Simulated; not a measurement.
## Phonon-limited resistivity of LaC2 (I4/mmm)

How good a conductor is LaC2 (I4/mmm) when only phonons scatter, and how much computing does the answer need?

Main program and level: unnamed code; DFT PBEsol, scalar-relativistic, plane waves, PAW; PAW set soft_1.

Report form: the programs' logs are mostly left out.

### Step 1. Set-up

Symmetry: I4/mmm, No. 139, tetragonal system. The conventional cell has a = 3.934 Å, b = 3.934 Å, c = 6.572 Å, α = 90.00°, β = 90.00°, γ = 90.00°. Nearest to La lie 10 C at 2.65 to 2.85 Å. Nearest to C lie 1 C at 1.27 Å and 5 La at 2.65 to 2.85 Å. Farther neighbours are not listed.

### Step 2. Rough relaxation

Large forces or a large pressure at the start call for a first relaxation with loose thresholds.

input.yaml reads:

```yaml
crystal:
  lattice:
    - [-1.967, 1.967, 3.286]
    - [1.967, -1.967, 3.286]
    - [1.967, 1.967, -3.286]
  atoms:
    - { symbol: La, position: [0.0, 0.0, 0.0] }
    - { symbol: C, position: [0.403, 0.403, 0.0] }
    - { symbol: C, position: [0.597, 0.597, 0.0] }
kpoints:
  mp_grid: { grid: [8, 8, 8] }
hamiltonian:
  xc: pbesol
  pseudopotentials: { kind: paw, paw: { folder: soft_1 }, xc_functional: pbe }
scf:
  occupations: { method: gaussian, width: 0.1 }
output:
  forces: true
  stress: true
  eigenvalues: true
relax:
  adjacent_minimum: "off"
  f_tol: 0.05
  max_steps: 80
  cell: { stress_tol: 0.5 }
```

The run is started by

```sh
dft run input.yaml --threads 16 --pin off --max-ram 92160MiB --backend cuda --events-out ev --progress --plain --runs-dir out --max-vram 78GiB
```

Run time: 3.2 s. Hardware: 1 × NVIDIA GB200 with 16 threads of Arm Neoverse V2, shared host; peak memory 1.1 GiB; 8.2 s of CPU time.

Relaxation path:

| step | energy less that of the first step (eV) | largest force component (eV/Å) | pressure (GPa) | volume (Å³) |
| --- | --- | --- | --- | --- |
| 1 | 0.0000 | 1.2641 | -1.16 | 50.86 |
| 2 | 0.0661 | 0.0844 | 9.28 | 45.93 |
| 3 | -0.0248 | 0.1229 | -0.13 | 49.59 |
| 4 | -0.0251 | 0.0089 | 0.02 | 49.45 |
| 5* | -0.0241 | 0.0100 | -0.01 | 49.45 |

Relaxation steps marked * repeat the geometry before them on a plane-wave basis chosen anew for their cell, so energy and pressure can jump there. Relaxation step 2 was tried and not accepted.

Forces are held to the 16 operations that the run works with; a distortion that breaks them can't arise in this run.

| conventional cell, symmetrised | before | after | change |
| --- | --- | --- | --- |
| a (Å) | 3.934 | 3.892 | -1.1 % |
| b (Å) | 3.934 | 3.892 | -1.1 % |
| c (Å) | 6.572 | 6.529 | -0.7 % |
| volume (Å³/atom) | 16.95 | 16.48 | -2.8 % |

The atoms that moved most (Å, as changes of fractional coordinates times the final cell):

| atom | dx | dy | dz | length |
| --- | --- | --- | --- | --- |
| C2 | 0.000 | 0.000 | -0.014 | 0.014 |
| C3 | 0.000 | 0.000 | 0.014 | 0.014 |

The relaxed structure:

```cif
data_structure
_symmetry_space_group_name_H-M 'P 1'
_symmetry_Int_Tables_number 1
_cell_length_a 4.2697
_cell_length_b 4.2697
_cell_length_c 4.2697
_cell_angle_alpha 125.767
_cell_angle_beta 125.767
_cell_angle_gamma 80.271
_cell_volume 49.45
loop_
_atom_site_label
_atom_site_type_symbol
_atom_site_fract_x
_atom_site_fract_y
_atom_site_fract_z
_atom_site_occupancy
La1 La 0.00000 0.00000 0.00000 1
C2 C 0.40093 0.40093 0.00000 1
C3 C 0.59907 0.59907 0.00000 1
```

This step gave:

| Quantity | Value |
| --- | --- |
| pressure | -0.01339 GPa |
| volume per atom | 16.48 Å³/atom |
| metallic on mesh | yes |
| gap on the k-mesh | 0 eV |

The largest force is now 0.010 eV/Å and the largest stress component 0.021 GPa.

### Step 3. Relaxation

The structure is brought to rest under this functional.

input.yaml, the sections that differ from step 2:

```yaml
crystal:
  lattice:
    - [-1.9461424762, 1.9461424762, 3.264297552]
    - [1.9461424762, -1.9461424762, 3.264297552]
    - [1.9461424762, 1.9461424762, -3.264297552]
  atoms:
    - { symbol: La, position: [0.0, 0.0, 0.0] }
    - { symbol: C, position: [0.4009319873, 0.4009319873, 0.0] }
    - { symbol: C, position: [0.5990680127, 0.5990680127, 0.0] }
kpoints:
  mp_grid: { grid: [10, 10, 10] }
relax:
  adjacent_minimum: "off"
  f_tol: 0.005
  max_steps: 80
  cell: { stress_tol: 0.05 }
# hamiltonian, scf, output: as in step 2
```

The job ended after 3.7 s (1 × NVIDIA GB200 with 16 threads; peak memory 1.1 GiB).

Little changed from the start: no atom moved by 0.005 Å and no cell edge by 0.1 %.

This step gave:

| Item | Value |
| --- | --- |
| pressure | 0.002334 GPa |

The largest force is now 0.0018 eV/Å and the largest stress component 0.0037 GPa.

### Step 4. Tight relaxation

Residual forces and stress shift phonon frequencies, so the cell is relaxed again, with tight thresholds and the mesh and smearing of this input.

input.yaml, the sections that differ from step 3:

```yaml
crystal:
  lattice:
    - [-1.9451085427, 1.9451085427, 3.2661985175]
    - [1.9451085427, -1.9451085427, 3.2661985175]
    - [1.9451085427, 1.9451085427, -3.2661985175]
  atoms:
    - { symbol: La, position: [0.0, 0.0, 0.0] }
    - { symbol: C, position: [0.4009655877, 0.4009655877, 0.0] }
    - { symbol: C, position: [0.5990344123, 0.5990344123, 0.0] }
kpoints:
  mp_grid: { grid: [9, 9, 9] }
scf:
  occupations: { method: methfessel_paxton, width: 0.2 }
relax:
  adjacent_minimum: "off"
  f_tol: 0.001
  max_steps: 60
  cell: { stress_tol: 0.01 }
# hamiltonian, output: as in step 3
```

Wall time 3.6 s (1 × NVIDIA GB200 with 16 threads); peak memory 1.1 GiB; 11 s of CPU time.

Little changed from the start: no atom moved by 0.005 Å and no cell edge by 0.1 %.

This step gave:

| Item | Value |
| --- | --- |
| pressure | 0.001028 GPa |

The largest force is now 5.5e-5 eV/Å and the largest stress component 0.0074 GPa, small enough for phonons.

### Step 5. Coupling and resistivity: q 3×3×3, k 9×9×9, scattering 12×12×12

Phonons, couplings and the Boltzmann equation in one run.

input.yaml reads:

```yaml
crystal:
  lattice:
    - [-1.9459221729, 1.9459221729, 3.264841067]
    - [1.9459221729, -1.9459221729, 3.264841067]
    - [1.9459221729, 1.9459221729, -3.264841067]
  atoms:
    - { symbol: La, position: [0.0, 0.0, 0.0] }
    - { symbol: C, position: [0.4009557731, 0.4009557731, 0.0] }
    - { symbol: C, position: [0.5990442269, 0.5990442269, 0.0] }
kpoints:
  mp_grid: { grid: [9, 9, 9] }
hamiltonian:
  xc: pbesol
  pseudopotentials: { kind: paw, paw: { folder: soft_1 }, xc_functional: pbe }
scf:
  occupations: { method: methfessel_paxton, width: 0.2 }
output:
  eigenvalues: true
phonons:
  method: dfpt
  qmesh: [3, 3, 3]
  temperatures: { t_max: 1000, t_step: 50 }
  qpath:
    path:
      - [0.0, 0.0, 0.0]
      - [0.0, 0.0, 0.5]
      - [0.25, 0.25, 0.25]
      - [0.0, 0.5, 0.0]
      - [0.0, 0.0, 0.0]
      - [0.5, 0.5, -0.5]
    npoints: 6
  electrical_resistivity:
    mesh: [12, 12, 12]
    temperatures: [20.0, 50.0, 80.0, 100.0, 150.0, 200.0, 273.0, 300.0, 400.0, 500.0, 600.0, 800.0]
  superconductivity: { mesh: [12, 12, 12] }
```

Run time: 30 s. Hardware: 1 × NVIDIA GB200 with 16 threads; peak memory 3.4 GiB; 3.4 min of CPU time.

This step gave:

| Property | Result |
| --- | --- |
| zero-point energy | 0.2174 eV/cell |
| share of imaginary modes in the plain interpolation between solved wavevectors | 0 |
| highest frequency, solved or plainly interpolated | 1653 cm⁻¹ |
| Debye temperature (second moment) | 1092 K |
| resistivity at 300 K | 17.21 μΩ cm, mean of the axes |
| coupling constant λ | 0.4897 |
| density of states at the Fermi level | 0.5199 states/eV a spin and cell |
| log mean phonon energy ħω_log | 20.91 meV |
| transport coupling constant λ_tr | 0.5224, 0.5224, 0.4662 (xx, yy, zz) |
| Drude plasma energy | 5.24, 5.24, 6.269 eV (xx, yy, zz) |
| resistivity times mean free path | 14.62, 14.62, 10.05 × 10⁻¹⁶ Ω m² (xx, yy, zz) |
| second-moment phonon energy ħω₂ | 41.85 meV |

The Eliashberg function α²F has structure finer than the step of the table below, so its rows give means over 5 meV, whole bins alone (the curve runs from 0.801 to 204 meV). Peaks (meV: height): α²F 13.6: 0.311, 36.0: 0.360, 42.4: 0.584, 196.2: 0.370; α²F tr 13.6: 0.398, 36.0: 0.332, 42.4: 0.600, 196.2: 0.516.

The Eliashberg function α²F by phonon energy; means over each step:

| phonon energy (meV) | α²F | α²F tr |
| --- | --- | --- |
| 5 | 0.0187 | 0.00944 |
| 10 | 0.113 | 0.119 |
| 15 | 0.167 | 0.204 |
| 20 | 6.5e-4 | 6.7e-4 |
| 25 | 0 | 0 |
| 30 | 0.00448 | 0.00336 |
| 35 | 0.239 | 0.227 |
| 40 | 0.307 | 0.320 |
| 45 | 0.325 | 0.329 |
| 50 | 0.00178 | 0.00177 |
| 55 | 0 | 0 |
| 60 | 0 | 0 |
| 65 | 0 | 0 |
| 70 | 0 | 0 |
| 75 | 0 | 0 |
| 80 | 0 | 0 |
| 85 | 0 | 0 |
| 90 | 0 | 0 |
| 95 | 0 | 0 |
| 100 | 0 | 0 |
| 105 | 0 | 0 |
| 110 | 0 | 0 |
| 115 | 0 | 0 |
| 120 | 0 | 0 |
| 125 | 0 | 0 |
| 130 | 0 | 0 |
| 135 | 0 | 0 |
| 140 | 0 | 0 |
| 145 | 0 | 0 |
| 150 | 0 | 0 |
| 155 | 0 | 0 |
| 160 | 0 | 0 |
| 165 | 0 | 0 |
| 170 | 0 | 0 |
| 175 | 0 | 0 |
| 180 | 0 | 0 |
| 185 | 0 | 0 |
| 190 | 0 | 0 |
| 195 | 0.131 | 0.181 |
| 200 | 0.0867 | 0.0963 |

Resistivity, by row:

| T (K) | ρ_xx (μΩ cm) | ρ_yy | ρ_zz | ρ by Ziman's lowest order, mean | ρ by relaxation times, mean | within 2 % of the coarser mesh |
| --- | --- | --- | --- | --- | --- | --- |
| 20 | 0.02323 | 0.02323 | 0.01427 | 0.04928 | 0.02174 | no |
| 50 | 0.8883 | 0.8883 | 0.5511 | 0.9618 | 0.7329 | no |
| 80 | 2.545 | 2.545 | 1.577 | 2.448 | 2.054 | no |
| 100 | 3.854 | 3.854 | 2.394 | 3.642 | 3.114 | no |
| 150 | 7.644 | 7.644 | 4.765 | 7.046 | 6.208 | no |
| 200 | 11.69 | 11.69 | 7.306 | 10.63 | 9.524 | no |
| 273 | 17.54 | 17.54 | 10.98 | 15.82 | 14.31 | no |
| 300 | 19.66 | 19.66 | 12.31 | 17.71 | 16.05 | no |
| 400 | 27.37 | 27.37 | 17.18 | 24.63 | 22.37 | no |
| 500 | 34.94 | 34.94 | 21.99 | 31.45 | 28.58 | no |
| 600 | 42.41 | 42.41 | 26.76 | 38.22 | 34.7 | no |
| 800 | 57.11 | 57.11 | 36.21 | 51.63 | 46.75 | no |

The self-energy step met imaginary modes, so this run fell back to plain Fourier phonons and is not comparable with runs that kept it. By its own test the run is not converged in the mesh. λ = 0.490 and 17.2 μΩ cm at 300 K. The run's own test puts 37 % between its two finest meshes on the component of the resistivity at 300 K that moves most, so it is not converged. By the run's own test λ moves by 19 % between its two finest scattering meshes.

### Step 6. Resistivity: q 3×3×3, k 9×9×9, scattering 16×16×16

The next rung changes the scattering mesh, which samples the Fermi surface.

Changes to input.yaml since step 5:

```diff
@@ -32,4 +32,4 @@
   electrical_resistivity:
-    mesh: [12, 12, 12]
+    mesh: [16, 16, 16]
     temperatures: [20.0, 50.0, 80.0, 100.0, 150.0, 200.0, 273.0, 300.0, 400.0, 500.0, 600.0, 800.0]
-  superconductivity: { mesh: [12, 12, 12] }
+  superconductivity: { mesh: [16, 16, 16] }
```

Wall time 41 s (1 × NVIDIA GB200 with 16 threads); peak memory 3.5 GiB.

This step gave:

* resistivity at 300 K: 16.51 μΩ cm, mean of the axes
* coupling constant λ: 0.4724
* density of states at the Fermi level: 0.4975 states/eV a spin and cell
* log mean phonon energy ħω_log: 21.19 meV
* transport coupling constant λ_tr: 0.5021, 0.5021, 0.4521 (xx, yy, zz)
* Drude plasma energy: 5.26, 5.26, 6.329 eV (xx, yy, zz)
* resistivity times mean free path: 14.71, 14.71, 10.03 × 10⁻¹⁶ Ω m² (xx, yy, zz)
* second-moment phonon energy ħω₂: 41.71 meV

The Eliashberg function α²F has structure finer than the step of the table below, so its rows give means over 5 meV, whole bins alone (the curve runs from 0.801 to 204 meV). Peaks (meV: height): α²F 13.6: 0.308, 36.0: 0.353, 42.4: 0.572, 196.2: 0.346; α²F tr 13.6: 0.392, 36.0: 0.318, 42.4: 0.577, 196.2: 0.502.

The Eliashberg function α²F by phonon energy; means over each step:

| phonon energy (meV) | α²F | α²F tr |
| --- | --- | --- |
| 5 | 0.0167 | 0.00873 |
| 10 | 0.107 | 0.114 |
| 15 | 0.163 | 0.198 |
| 20 | 6.8e-4 | 7.1e-4 |
| 25 | 0 | 0 |
| 30 | 0.00479 | 0.00365 |
| 35 | 0.235 | 0.220 |
| 40 | 0.299 | 0.306 |
| 45 | 0.318 | 0.320 |
| 50 | 0.00184 | 0.00185 |
| 55 | 0 | 0 |
| 60 | 0 | 0 |
| 65 | 0 | 0 |
| 70 | 0 | 0 |
| 75 | 0 | 0 |
| 80 | 0 | 0 |
| 85 | 0 | 0 |
| 90 | 0 | 0 |
| 95 | 0 | 0 |
| 100 | 0 | 0 |
| 105 | 0 | 0 |
| 110 | 0 | 0 |
| 115 | 0 | 0 |
| 120 | 0 | 0 |
| 125 | 0 | 0 |
| 130 | 0 | 0 |
| 135 | 0 | 0 |
| 140 | 0 | 0 |
| 145 | 0 | 0 |
| 150 | 0 | 0 |
| 155 | 0 | 0 |
| 160 | 0 | 0 |
| 165 | 0 | 0 |
| 170 | 0 | 0 |
| 175 | 0 | 0 |
| 180 | 0 | 0 |
| 185 | 0 | 0 |
| 190 | 0 | 0 |
| 195 | 0.124 | 0.176 |
| 200 | 0.0813 | 0.0906 |

The self-energy step met imaginary modes, so this run fell back to plain Fourier phonons and is not comparable with runs that kept it. By its own test the run is not converged in the mesh. λ = 0.472 and 16.5 μΩ cm at 300 K, against 0.490 and 17.2 in the run with q 3×3×3, k 9×9×9, scattering 12×12×12 (-3.5 % and -4.1 %). The run's own test puts 10 % between its two finest meshes on the component of the resistivity at 300 K that moves most, more than that change.

### Step 7. Resistivity: q 4×4×4, k 12×12×12, scattering 20×20×20

The next rung changes the q mesh, which sets the reach of the force constants and couplings; the k mesh of the density and its response; the scattering mesh, which samples the Fermi surface.

Changes to input.yaml since step 6:

```diff
@@ -10,3 +10,3 @@
 kpoints:
-  mp_grid: { grid: [9, 9, 9] }
+  mp_grid: { grid: [12, 12, 12] }
 hamiltonian:
@@ -20,3 +20,3 @@
   method: dfpt
-  qmesh: [3, 3, 3]
+  qmesh: [4, 4, 4]
   temperatures: { t_max: 1000, t_step: 50 }
@@ -32,4 +32,4 @@
   electrical_resistivity:
-    mesh: [16, 16, 16]
+    mesh: [20, 20, 20]
     temperatures: [20.0, 50.0, 80.0, 100.0, 150.0, 200.0, 273.0, 300.0, 400.0, 500.0, 600.0, 800.0]
-  superconductivity: { mesh: [16, 16, 16] }
+  superconductivity: { mesh: [20, 20, 20] }
```

The job ended after 47 s (1 × NVIDIA GB200 with 16 threads; peak memory 7 GiB).

The run ended with an error.

The program's message: “electrical resistivity: the phonon self-energy gives or leaves a mode of imaginary frequency on the scattering mesh, on its own coarse k mesh or nearer the zone's centre than that mesh's first points: …”

The self-energy step leaves a mode imaginary somewhere between the solved wavevectors, and the run stops; that can be an artefact of the interpolation at long waves.

### Step 8. Electron–phonon run: phonons by Fourier interpolation alone

The run is repeated with Fourier-interpolated phonons, which need no self-energy step.

Changes to input.yaml since step 7:

```diff
@@ -35 +35,2 @@
   superconductivity: { mesh: [20, 20, 20] }
+  electron_occupations: "off"
```

The job ended after 9.2 s (1 × NVIDIA GB200 with 16 threads; peak memory 2.5 GiB).

The run ended with an error.

The program's message: “electrical resistivity: the mode of lowest frequency at the wavevector [0.0500, 0.0500, -0.0500] is imaginary, -0.77 cm⁻¹ (written negative): every mode at the wavevectors of the force constants' own …”

The run stops because a mode is imaginary on the scattering mesh, where no scattering rate is defined; denser k meshes, other smearings and, between solved wavevectors, finer q meshes show whether the instability is real.

(Part 1 of 2 ends here.)

[Logs are printed without paths, hosts, clocks, repeated set-up lines and the standing remarks that a program may print on its own settings, such as how far it seeks lower states.]

[Hosts, paths, dates, database ids (printed as entryN), source tags and the programs' standing remarks are cut or masked in the printed files.]
